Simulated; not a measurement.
# In3Ga5P8 (In on 38 % of the Ga sites, one arrangement): unfolded bands, part 2 of 2

How much of the parent's band structure survives the second element in In3Ga5P8 (In on 38 % of the Ga sites, one arrangement)? Spin–orbit coupling is left out of the bands unless a step names it.

DFT, LDA, plane-wave PAW, scalar-relativistic; PAW set soft_1.

So far: The structure; Relaxation; Unfolding onto the small cell.

The structure was built from a prototype and need not be the compound's stable phase.

**3. Unfolding onto the small cell (continued)**

A(k,E), total over k along the path and E. Zero: valence-band maximum.

Values in eV⁻¹, 12 rows by 16 columns, each cell a mean:
```
0.6 0.3 1.2 2.5 2.4 0.9 0.1 0.0 0.0 0.1 0.8 0.1 0.2 0.9 2.1 2.6
0.0 0.0 0.0 0.1 0.4 1.2 1.0 0.2 0.0 0.4 0.2 0.2 0.7 0.7 0.3 0.3
0.2 0.3 0.4 0.5 0.3 0.7 0.8 0.9 0.8 0.9 0.9 0.9 0.3 0.4 0.8 0.3
0.9 0.8 0.8 0.7 0.7 0.2 0.2 0.9 1.4 0.8 0.1 0.0 0.0 0.0 0.2 0.6
0.1 0.0 0.1 0.2 1.0 0.1 0.0 0.0 0.0 0.0 0.0 0.0 0.0 0.0 0.1 1.0
0.2 0.9 2.0 1.9 2.0 1.5 0.1 0.0 0.0 0.0 0.0 0.0 0.3 0.9 1.7 1.9
1.7 1.0 0.1 0.5 0.2 0.9 1.3 0.1 0.1 0.1 0.1 0.5 0.8 0.4 0.8 0.3
0.1 0.1 0.3 0.4 0.0 0.5 0.8 1.9 1.6 1.0 1.0 0.6 0.1 0.8 0.6 0.1
0.0 0.0 0.4 0.0 0.0 0.1 0.4 0.1 0.4 0.9 0.2 0.3 1.0 0.4 0.2 0.0
0.0 0.1 0.4 0.0 0.0 0.0 0.5 0.2 0.0 0.1 1.0 0.9 0.2 0.6 0.0 0.0
0.0 0.6 0.1 0.0 0.0 0.0 0.1 0.4 0.0 0.0 0.1 0.1 0.7 0.1 0.0 0.0
0.6 0.4 0.1 0.0 0.0 0.0 0.0 0.5 0.4 0.4 0.4 0.8 0.3 0.1 0.0 0.0
```
Columns: k along the path (Å⁻¹) from 0 to 3.68 (not evenly spaced); rows upwards: E (eV) from -6.33 to 4.48.

Peaks of A(k,E) at the labelled points: for each region the eleven nearest the zero at most, each over 6 % of that point's highest, and the highest may be left out; weight and spread sum the levels within three half widths or 0.3 eV, so near peaks share levels. Peaks of the spectral function, the first 40 of 41 rows:

| point | weight on | E (eV) | A (1/eV) | weight near the peak | rms spread of levels (eV) |
| --- | --- | --- | --- | --- | --- |
| L | total | -6.13 | 2.13 | 0.417 | 0.104 |
| L | total | -1.29 | 3.715 | 1.903 | 0.12 |
| L | total | -1.11 | 4.147 | 1.903 | 0.12 |
| L | total | -1.01 | 6.137 | 1.903 | 0.12 |
| L | total | 1.07 | 1.45 | 0.664 | 0.093 |
| L | total | 1.27 | 2.996 | 0.74 | 0.123 |
| L | total | 1.51 | 0.6 | 0.6 | 0.134 |
| L | total | 1.67 | 0.599 | 0.318 | 0.147 |
| L | total | 1.83 | 1.08 | 0.242 | 0.076 |
| Γ | total | -0.11 | 7.692 | 2.69 | 0.052 |
| Γ | total | -0.01 | 12.08 | 2.69 | 0.052 |
| Γ | total | 0.73 | 4.127 | 0.638 | 0 |
| Γ | total | 1.39 | 0.904 | 0.261 | 0.141 |
| Γ | total | 3.73 | 14.53 | 2.68 | 0.023 |
| X | total | -6.13 | 2.035 | 0.361 | 0.077 |
| X | total | -2.65 | 7.774 | 1.924 | 0.042 |
| X | total | 1.09 | 0.536 | 0.429 | 0.096 |
| X | total | 1.29 | 1.728 | 1.025 | 0.129 |
| X | total | 1.39 | 1.838 | 1.133 | 0.124 |
| X | total | 1.53 | 4.062 | 1.639 | 0.188 |
| X | total | 1.67 | 1.855 | 1.683 | 0.181 |
| X | total | 1.83 | 3.67 | 0.918 | 0.082 |
| X | total | 1.91 | 2.323 | 0.918 | 0.082 |
| U | total | -6.07 | 1.438 | 0.265 | 0.124 |
| U | total | -5.75 | 0.518 | 0.078 | 0.013 |
| U | total | -3.83 | 6.054 | 0.949 | 0 |
| U | total | -2.25 | 5.368 | 0.889 | 0.049 |
| U | total | -1.95 | 0.597 | 0.922 | 0.102 |
| U | total | 1.91 | 4.086 | 0.643 | 0 |
| U | total | 2.23 | 2.023 | 0.325 | 0.052 |
| U | total | 4.05 | 0.888 | 0.157 | 0.074 |
| U | total | 4.45 | 5.092 | 0.831 | 0.034 |
| K | total | -6.07 | 1.438 | 0.265 | 0.124 |
| K | total | -5.75 | 0.518 | 0.078 | 0.013 |
| K | total | -3.83 | 6.054 | 0.949 | 0 |
| K | total | -2.25 | 5.368 | 0.889 | 0.049 |
| K | total | -1.95 | 0.597 | 0.922 | 0.102 |
| K | total | 1.91 | 4.086 | 0.643 | 0 |
| K | total | 2.23 | 2.023 | 0.325 | 0.052 |
| K | total | 4.05 | 0.888 | 0.157 | 0.074 |

Edge weights, by row:

| state (among the solved points) | E (eV) | k1 | k2 | k3 | weight |
| --- | --- | --- | --- | --- | --- |
| valence top | 0 | 0 | 0 | 0 | 0.895 |
| valence top | 0 | 0.5 | 0 | 0 | 0.057 |
| conduction bottom | 0.725 | 0 | 0 | 0 | 0.638 |
| conduction bottom | 0.725 | 0.5 | 0 | 0 | 0.19 |
| conduction bottom | 0.725 | 0.5 | 0.5 | 0.5 | 0.045 |
| conduction bottom | 0.725 | 0 | 0 | 0.5 | 0.045 |

The DOS has structure finer than the step of the table below, so its rows give means over 1 eV, whole bins alone (the curve runs from -16.7 to 4.19 eV). Peaks (eV: height): total -14.8: 194, -14.1: 87.3; P 3p -3.0: 9.00, -2.4: 9.70, -2.0: 9.64, -1.6: 8.91; P 3s -11.1: 2.75, -10.3: 6.45, -9.8: 6.11, -9.5: 7.34; Ga 4p -3.1: 3.09, -2.5: 3.40, 3.2: 2.80, 4.1: 3.85; Ga 4s -10.3: 1.31, -6.4: 4.64, -5.7: 1.50, 2.0: 1.84.

Table of DOS by E, zero at the valence-band maximum; means over each step; 7 of 9 lines; values in states/eV/cell:

| E (eV) | total | P 3p | P 3s | Ga 4p | Ga 4s | In 5p | In 5s |
| --- | --- | --- | --- | --- | --- | --- | --- |
| -16 | 0 | 0 | 0 | 0 | 0 | 0 | 0 |
| -15 | 50.0 | 0.125 | 0.257 | 0.0409 | 0.00805 | 0.0197 | 0.00489 |
| -14 | 30.0 | 0.215 | 0.280 | 0.0378 | 0.0140 | 0.0345 | 0.00607 |
| -13 | 0 | 0 | 1.4e-5 | 0 | 8.2e-6 | 0 | 4.2e-6 |
| -12 | 1.44 | 0.0445 | 0.671 | 0.125 | 0.334 | 0.0967 | 0.133 |
| -11 | 3.97 | 0.178 | 1.87 | 0.587 | 0.636 | 0.321 | 0.244 |
| -10 | 9.01 | 0.259 | 5.02 | 1.50 | 0.650 | 0.784 | 0.383 |
| -9 | 1.59 | 0.0146 | 0.991 | 0.275 | 0.0303 | 0.177 | 0.0168 |
| -8 | 0 | 0 | 0 | 0 | 0 | 0 | 0 |
| -7 | 1.11 | 0.491 | 0.0384 | 0.0442 | 0.457 | 0.0250 | 0.0412 |
| -6 | 8.62 | 3.85 | 0.545 | 0.539 | 2.24 | 0.281 | 1.07 |
| -5 | 3.22 | 1.48 | 0.407 | 0.221 | 0.366 | 0.104 | 0.598 |
| -4 | 4.52 | 2.50 | 0.279 | 0.890 | 0.231 | 0.354 | 0.216 |
| -3 | 10.1 | 6.20 | 0.307 | 2.03 | 0.257 | 0.970 | 0.219 |
| -2 | 11.9 | 8.04 | 0.201 | 2.08 | 0.186 | 1.10 | 0.152 |
| -1 | 7.34 | 5.53 | 0.0523 | 0.755 | 0.0381 | 0.806 | 0.0404 |
| 0 | 1.19 | 1.01 | 0.00222 | 0.0525 | 4.9e-4 | 0.101 | 1.8e-4 |
| 1 | 0.683 | 0.0836 | 0.159 | 0.167 | 0.175 | 0.0353 | 0.0217 |
| 2 | 6.90 | 1.54 | 1.08 | 1.45 | 1.21 | 0.630 | 0.365 |
| 3 | 11.7 | 3.14 | 1.32 | 2.09 | 1.20 | 1.26 | 1.18 |

Sums over each group's atoms; a table of it gives point samples, which can step over narrow peaks. DOS of the group against E, zero at the valence-band maximum; 7 of 20 lines; values in states/eV:

| E (eV) | P13: P 3p | P9: P 3p | Ga1: Ga 4p | In5: In 5p | P9: P 3s | P13: P 3s | P15: P 3p |
| --- | --- | --- | --- | --- | --- | --- | --- |
| -16 | 0 | 0 | 0 | 0 | 0 | 0 | 0 |
| -15 | 0.0355 | 0.0489 | 0.0344 | 0.0230 | 0.149 | 0.124 | 0.00594 |
| -14 | 0.163 | 0.0827 | 0.0224 | 0.0156 | 0.0804 | 0.0429 | 0.0823 |
| -13 | 0 | 0 | 0 | 0 | 0 | 0 | 0 |
| -12 | 0.0113 | 0.0111 | 0.0516 | 0.0625 | 0.275 | 0.249 | 0.00369 |
| -11 | 0.0891 | 0.0912 | 0.487 | 0.427 | 0.973 | 0.832 | 0.0278 |
| -10 | 0.0955 | 0.0925 | 0.830 | 0.647 | 1.75 | 1.54 | 0.0302 |
| -9 | 4.0e-6 | 4.6e-6 | 5.2e-4 | 5.7e-4 | 0.00106 | 0.00116 | 0 |
| -8 | 0 | 0 | 0 | 0 | 0 | 0 | 0 |
| -7 | 0.0104 | 0.0131 | 8.0e-4 | 8.9e-4 | 2.1e-4 | 2.9e-4 | 0.00219 |
| -6 | 1.35 | 1.13 | 0.292 | 0.255 | 0.158 | 0.119 | 0.500 |
| -5 | 0.617 | 0.527 | 0.149 | 0.114 | 0.176 | 0.176 | 0.254 |
| -4 | 0.357 | 0.528 | 0.248 | 0.121 | 0.0445 | 0.0745 | 0.0675 |
| -3 | 2.83 | 2.89 | 1.49 | 1.33 | 0.104 | 0.126 | 0.936 |
| -2 | 3.04 | 3.13 | 1.11 | 1.20 | 0.0758 | 0.0776 | 0.934 |
| -1 | 2.85 | 2.13 | 0.540 | 1.04 | 0.0291 | 0.0243 | 1.05 |
| 0 | 0.266 | 0.163 | 0.0127 | 0.0514 | 0.00147 | 0.00122 | 0.126 |
| 1 | 0.00764 | 0.0137 | 0.0460 | 0.00653 | 0.0419 | 0.00971 | 0.00206 |
| 2 | 0.429 | 0.781 | 1.21 | 0.504 | 0.475 | 0.318 | 0.0695 |
| 3 | 1.32 | 1.37 | 1.40 | 1.30 | 0.453 | 0.583 | 0.336 |
| 4 | 0.550 | 0.698 | 1.93 | 1.76 | 0.188 | 0.201 | 0.148 |

Simulated valence spectra by photon energy, shown to 13 eV, since a deeper line would dwarf them at some energies; the 100 % can be that line's tail at the edge; this run's widths, added to any smearing of the DOS itself: Gaussian 0.2 eV, Lorentzian 0.2 eV plus 0.03 an eV of depth. Intensity against binding energy, zero at the valence-band maximum; values in % of the maximum within 13 eV:

| binding energy (eV) | 21.2 eV | 150 eV | 1486.7 eV | 5950 eV |
| --- | --- | --- | --- | --- |
| -1.0 | 1.71 | 2.65 | 1.38 | 1.01 |
| -0.5 | 2.95 | 3.72 | 1.78 | 1.33 |
| 0.0 | 11.8 | 11.1 | 4.11 | 2.82 |
| 0.5 | 32.2 | 26.9 | 9.36 | 6.58 |
| 1.0 | 67.1 | 52.9 | 19.2 | 15.6 |
| 1.5 | 85.2 | 66.1 | 25.7 | 23.8 |
| 2.0 | 94.0 | 70.5 | 28.4 | 27.1 |
| 2.5 | 98.0 | 71.6 | 29.7 | 28.1 |
| 3.0 | 85.6 | 63.5 | 29.8 | 33.5 |
| 3.5 | 62.2 | 47.5 | 24.1 | 28.6 |
| 4.0 | 28.3 | 25.7 | 14.9 | 20.2 |
| 4.5 | 19.6 | 24.0 | 17.2 | 28.3 |
| 5.0 | 19.8 | 25.7 | 19.3 | 34.5 |
| 5.5 | 28.4 | 36.2 | 28.4 | 55.2 |
| 6.0 | 35.4 | 44.6 | 36.1 | 72.8 |
| 6.5 | 30.8 | 41.5 | 34.7 | 69.1 |
| 7.0 | 7.14 | 13.9 | 10.9 | 16.8 |
| 7.5 | 3.19 | 10.1 | 7.68 | 8.60 |
| 8.0 | 2.53 | 10.7 | 8.29 | 8.16 |
| 8.5 | 3.06 | 13.3 | 11.1 | 11.2 |
| 9.0 | 6.80 | 22.4 | 21.7 | 25.1 |
| 9.5 | 22.9 | 56.4 | 62.8 | 82.7 |
| 10.0 | 25.6 | 65.6 | 72.4 | 99.1 |
| 10.5 | 19.8 | 57.6 | 61.6 | 83.2 |
| 11.0 | 12.6 | 49.9 | 50.7 | 63.9 |
| 11.5 | - | 47.6 | 45.3 | 49.2 |
| 12.0 | - | 51.1 | 45.2 | 36.4 |
| 12.5 | - | 65.0 | 57.2 | 30.2 |

Maxima picked by a test of local sharpness, so broad peaks and shoulders can be missing; peaks within 0.45 eV of a curve's cut are left out. Valence peaks, by row:

| photon energy (eV) | binding energy (eV) | height (% of the maximum within 13 eV) | main shell | its share (%) |
| --- | --- | --- | --- | --- |
| 21.2 | 9.78 | 26.09 | Ga 4p | 39.88 |
| 21.2 | 6.23 | 39.15 | P 3p | 79.2 |
| 21.2 | 3.03 | 86.38 | P 3p | 66.93 |
| 21.2 | 2.43 | 100 | P 3p | 69.37 |
| 21.2 | 1.68 | 89.6 | P 3p | 73.55 |
| 21.2 | 1.23 | 82.71 | P 3p | 76.26 |
| 150 | 14.78 | 2698 | Ga 3d | 99.65 |
| 150 | 10.13 | 66 | P 3s | 56.64 |
| 150 | 6.28 | 50.27 | P 3p | 56.22 |
| 150 | 3.03 | 64.08 | P 3p | 82.12 |
| 150 | 2.38 | 73.34 | P 3p | 86.18 |
| 150 | 2.13 | 71.8 | P 3p | 86.23 |
| 150 | 1.63 | 68.85 | P 3p | 87.15 |
| 150 | 1.23 | 64.18 | P 3p | 89.44 |
| 1487 | 14.18 | 1066 | In 4d | 82.69 |
| 1487 | 10.13 | 72.63 | P 3s | 57.77 |
| 1487 | 9.88 | 72.39 | P 3s | 60.24 |
| 1487 | 6.28 | 41.83 | Ga 4s | 49.06 |
| 1487 | 3.08 | 30.34 | P 3p | 33.67 |
| 1487 | 2.38 | 30.19 | P 3p | 40.9 |
| 1487 | 1.63 | 27.27 | P 3p | 42.98 |
| 5950 | 14.13 | 481 | In 4d | 92.56 |
| 5950 | 10.13 | 100 | P 3s | 63.77 |
| 5950 | 6.28 | 84.65 | Ga 4s | 64.61 |
| 5950 | 3.13 | 34.43 | Ga 4s | 21.49 |
| 5950 | 2.23 | 28.76 | In 5p | 20.97 |
| 5950 | 1.63 | 26 | In 5p | 26.54 |

The intensity has structure finer than the step of the table below, so its rows give means over 1 eV, whole bins alone (the curve runs from -16.7 to 1.39 eV). Peaks (eV: height): Ga K-beta valence -10.0: 47.8, -2.6: 99.9; Ga L3-N1 -10.5: 36.8, -6.3: 99.9; P K-beta -6.1: 41.2, -2.2: 100.0; P L2,3 -9.7: 99.7.

Shapes are the site's partial DOS without matrix elements, which overweights lines from ligand s bands. Table of intensity by emission energy less the core level's binding energy, zero at the valence-band maximum; means over each step; values in % of the unpolarised maximum:

| emission energy less the core level's binding energy (eV) | Ga K-beta valence | Ga L3-N1 | P K-beta | P L2,3 |
| --- | --- | --- | --- | --- |
| -16 | 3.47 | 1.23 | 0.636 | 0.913 |
| -15 | 5.19 | 2.06 | 1.87 | 5.74 |
| -14 | 7.07 | 3.21 | 2.40 | 5.79 |
| -13 | 10.6 | 6.34 | 1.13 | 2.76 |
| -12 | 20.0 | 19.6 | 1.57 | 15.8 |
| -11 | 36.3 | 34.0 | 3.03 | 44.3 |
| -10 | 46.4 | 30.7 | 3.65 | 91.0 |
| -9 | 33.1 | 13.8 | 2.61 | 28.9 |
| -8 | 20.6 | 13.3 | 3.90 | 3.00 |
| -7 | 22.1 | 48.2 | 15.7 | 2.92 |
| -6 | 30.3 | 83.4 | 38.6 | 11.1 |
| -5 | 38.9 | 37.2 | 28.1 | 9.58 |
| -4 | 63.7 | 21.6 | 40.8 | 6.66 |
| -3 | 94.0 | 17.5 | 81.4 | 6.86 |
| -2 | 90.7 | 11.8 | 98.0 | 4.56 |
| -1 | 56.5 | 5.48 | 72.0 | 1.58 |
| 0 | 26.5 | 2.11 | 22.9 | 0.231 |

Sums over each group's atoms; left-over states aren't shared out by site. Site centres, by row:

| group | element | shell | occupied states | centre of occupied part (eV) | centre up to the window's top (eV) |
| --- | --- | --- | --- | --- | --- |
| Ga1 | Ga | 4s | 3.285 | -7.108 | -3.887 |
| Ga1 | Ga | 4p | 5.488 | -4.968 | -1.979 |
| Ga1 | Ga | 3d | 29.97 | -14.74 | -14.73 |
| Ga3 | Ga | 4s | 1.081 | -7.184 | -3.973 |
| Ga3 | Ga | 4p | 1.845 | -5.016 | -2.068 |
| Ga3 | Ga | 3d | 9.99 | -14.7 | -14.69 |
| In5 | In | 5s | 3.125 | -6.391 | -2.989 |
| In5 | In | 5p | 5.17 | -4.75 | -1.873 |
| In5 | In | 4d | 29.92 | -14.01 | -13.99 |
| Ga6 | Ga | 4s | 1.081 | -7.183 | -3.971 |
| Ga6 | Ga | 4p | 1.846 | -5.016 | -2.054 |
| Ga6 | Ga | 3d | 9.99 | -14.7 | -14.69 |
| P9 | P | 3s | 4.108 | -9.514 | -6.952 |
| P9 | P | 3p | 11.13 | -3.199 | -2.151 |
| P10 | P | 3s | 1.385 | -9.546 | -7.003 |
| P10 | P | 3p | 3.65 | -3.232 | -2.062 |
| P13 | P | 3s | 4.076 | -9.46 | -6.884 |
| P13 | P | 3p | 11.31 | -3.13 | -2.198 |
| P15 | P | 3s | 1.352 | -9.384 | -6.807 |
| P15 | P | 3p | 3.829 | -3.033 | -2.213 |

Recipe: projected DOS times atomic cross section and asymmetry factor (linear light, 0° from the polarisation), occupied states only, Fermi edge at 20 K, a Lorentzian width of 0.2 eV growing by 0.03 eV per eV of binding energy, and a resolution of 0.2 eV. Curves are cut 10 eV under the photon energy, above any shell that the free atom's threshold puts out of reach, or at the lower edge of the window: 11.2 eV at 21.2 eV, 16.7 eV at 150 eV, 16.7 eV at 1486.7 eV and 16.7 eV at 5950 eV. Matrix elements of the solid and inelastic losses aren't modelled, nor non-dipole terms, which matter above 3 keV.

Share of each shell in the spectrum's area (%), by photon energy:

| shell | 21.2 eV | 150 eV | 1486.7 eV | 5950 eV |
| --- | --- | --- | --- | --- |
| Ga 4s | 0.3 | 0.6 | 2.3 | 11.2 |
| Ga 4p | 19.1 | 0.3 | 1.2 | 2.0 |
| Ga 3d | 0.0 | 88.0 | 35.6 | 12.0 |
| In 5s | 0.0 | 0.3 | 1.1 | 6.9 |
| In 5p | 11.1 | 0.1 | 0.8 | 2.9 |
| In 4d | 0.0 | 0.6 | 50.9 | 47.2 |
| P 3s | 4.5 | 3.1 | 5.8 | 16.5 |
| P 3p | 65.0 | 7.1 | 2.3 | 1.3 |

Cross sections used, in Mb an electron:

| shell | 21.2 eV | 150 eV | 1486.7 eV | 5950 eV |
| --- | --- | --- | --- | --- |
| Ga 4s | 0.0091 | 0.022 | 5.8e-4 | 3.3e-5 |
| Ga 4p | 0.35 | 0.0076 | 2.1e-4 | 5.0e-6 |
| Ga 3d | - | 0.57 | 0.0015 | 7.6e-6 |
| In 5s | 0.0079 | 0.016 | 5.0e-4 | 3.6e-5 |
| In 5p | 0.37 | 0.0050 | 2.4e-4 | 1.1e-5 |
| In 4d | - | 0.037 | 0.0031 | 4.1e-5 |
| P 3s | 0.075 | 0.054 | 7.5e-4 | 2.4e-5 |
| P 3p | 0.40 | 0.052 | 1.6e-4 | 1.5e-6 |

States with weight above 0.08 nearest the zero at L of the zone, within the window kept, -6.6 to 4.5 eV (levels that the program groups as degenerate share a row):

| E (eV) | weight, total |
| --- | --- |
| -6.52 | 0.24 |
| -6.12 | 0.34 |
| -1.31 | 0.32 |
| -1.28 | 0.26 |
| -1.12 | 0.45 |
| -1.01 | 0.32 |
| -1.01 | 0.56 |
| 1.08 | 0.20 |
| 1.28 | 0.46 |
| 1.82 | 0.16 |

States with weight above 0.08 nearest the zero at Γ of the zone, within the window kept, -6.6 to 4.5 eV (levels that the program groups as degenerate share a row):

| E (eV) | weight, total |
| --- | --- |
| -1.12 | 0.09 |
| -0.11 | 0.90 |
| 0.00 | 1.79 |
| 0.72 | 0.64 |
| 1.38 | 0.13 |
| 1.68 | 0.10 |
| 1.93 | 0.10 |
| 3.72 | 1.75 |
| 3.77 | 0.93 |

States with weight above 0.08 nearest the zero at X of the zone, within the window kept, -6.6 to 4.5 eV (levels that the program groups as degenerate share a row):

| E (eV) | weight, total |
| --- | --- |
| -2.71 | 0.65 |
| -2.68 | 0.32 |
| -2.64 | 0.32 |
| -2.61 | 0.64 |
| 1.28 | 0.20 |
| 1.38 | 0.17 |
| 1.52 | 0.59 |
| 1.68 | 0.17 |
| 1.82 | 0.51 |
| 1.93 | 0.25 |

States with weight above 0.08 nearest the zero at U of the zone, within the window kept, -6.6 to 4.5 eV (levels that the program groups as degenerate share a row):

| E (eV) | weight, total |
| --- | --- |
| -6.52 | 0.66 |
| -6.07 | 0.22 |
| -3.83 | 0.95 |
| -2.25 | 0.84 |
| 1.90 | 0.64 |
| 2.23 | 0.30 |
| 4.05 | 0.12 |
| 4.45 | 0.78 |

The largest force component on a free atom is 0.003 eV/Å, so the atoms are at rest for these settings too.

**4. What came out**

```
least gap of the main run, on its meshes and path                                                       : 0.73 eV
valence top among the solved points                                                                     : 0.00 eV, weight 0.90 at (0.00, 0.00, 0.00) of the small cell's zone
conduction bottom among the solved points                                                               : 0.72 eV, weight 0.64 at (0.00, 0.00, 0.00) of the small cell's zone
weight of the stored levels near the edges (6 eV each way at most) held by levels of under half a state : 35 %, in 14.8 levels a point
strongest listed peak within 13 eV of the zero, at 1486.7 eV                                            : 10.1 eV binding, mostly P 3s
strongest listed peak within 13 eV of the zero, at 21.2 eV                                              : 2.4 eV binding, mostly P 3p
```

In In3Ga5P8 (In on 38 % of the Ga sites, one arrangement), 42 % of the unfolded weight of the stored levels near the edges (6 eV each way at most) lies in levels of weight 0.8 or more, which follow one band of the small cell, and 35 % in levels under 0.5; close or degenerate levels can share a band's weight without a visible splitting, and the cell has a gap of 0.73 eV. At 21.2 eV the valence spectrum has its highest listed peaks within 10.8 eV at 1.2 eV (P 3p), 1.7 eV (P 3p), 2.4 eV (P 3p), 3.0 eV (P 3p) and 6.2 eV (P 3p). At 1486.7 eV the valence spectrum has its highest listed peaks within 13 eV at 2.4 eV (mixed, P 3p leading), 3.1 eV (mixed, P 3p leading), 6.3 eV (mixed, Ga 4s leading), 9.9 eV (P 3s) and 10.1 eV (P 3s), and the deeper In 4d line at 14.2 eV is higher still (without the spin–orbit splitting that a measurement shows). The shell named is the one with most of the intensity, cross sections included, not always the one with most states there. In the main run, from 1486.7 eV towards hard X-rays the P 3s share grows by 11 points, as its cross section falls more slowly with photon energy than those of the shells it gains on. Semilocal functionals put filled localised shells such as Ga 3d too near the top of the filled states. The spectra rest on a 4×4×4 mesh, so closely spaced maxima can be ripples of the mesh. Spin–orbit coupling is left out, which matters for the heavy atoms here. Semilocal Kohn–Sham gaps are too small. Point labels of the unfolded spectra are those of the small cell's ideal zone; band tables of other cells use their own zones, and a strained cell shifts the points a little. One cell of 16 atoms and one direction of each star were sampled; over many such cells the split levels would merge into broadened bands.

Wall times of the underlying runs (LDA, In3Ga5P8, 16 atoms, k-mesh 4×4×4, cutoff 420 eV), all on 4 threads of Arm Neoverse V2, shared host:

| run | wall time |
| --- | --- |
| relaxation of atoms | 24 s |
| SCF, states at listed k-points and DOS | 49 s |

[Logs are printed without paths, hosts, clocks, repeated set-up lines and the standing remarks that a program may print on its own settings, such as how far it seeks lower states.]

[Hosts, paths, dates, database ids (printed as entryN), source tags and the programs' standing remarks are cut or masked in the printed files.]

[Maps of the electrostatic potential energy from the program leave out the sawtooth potential of an applied field or a dipole correction, so their vacuum need not be flat; work functions include it.]
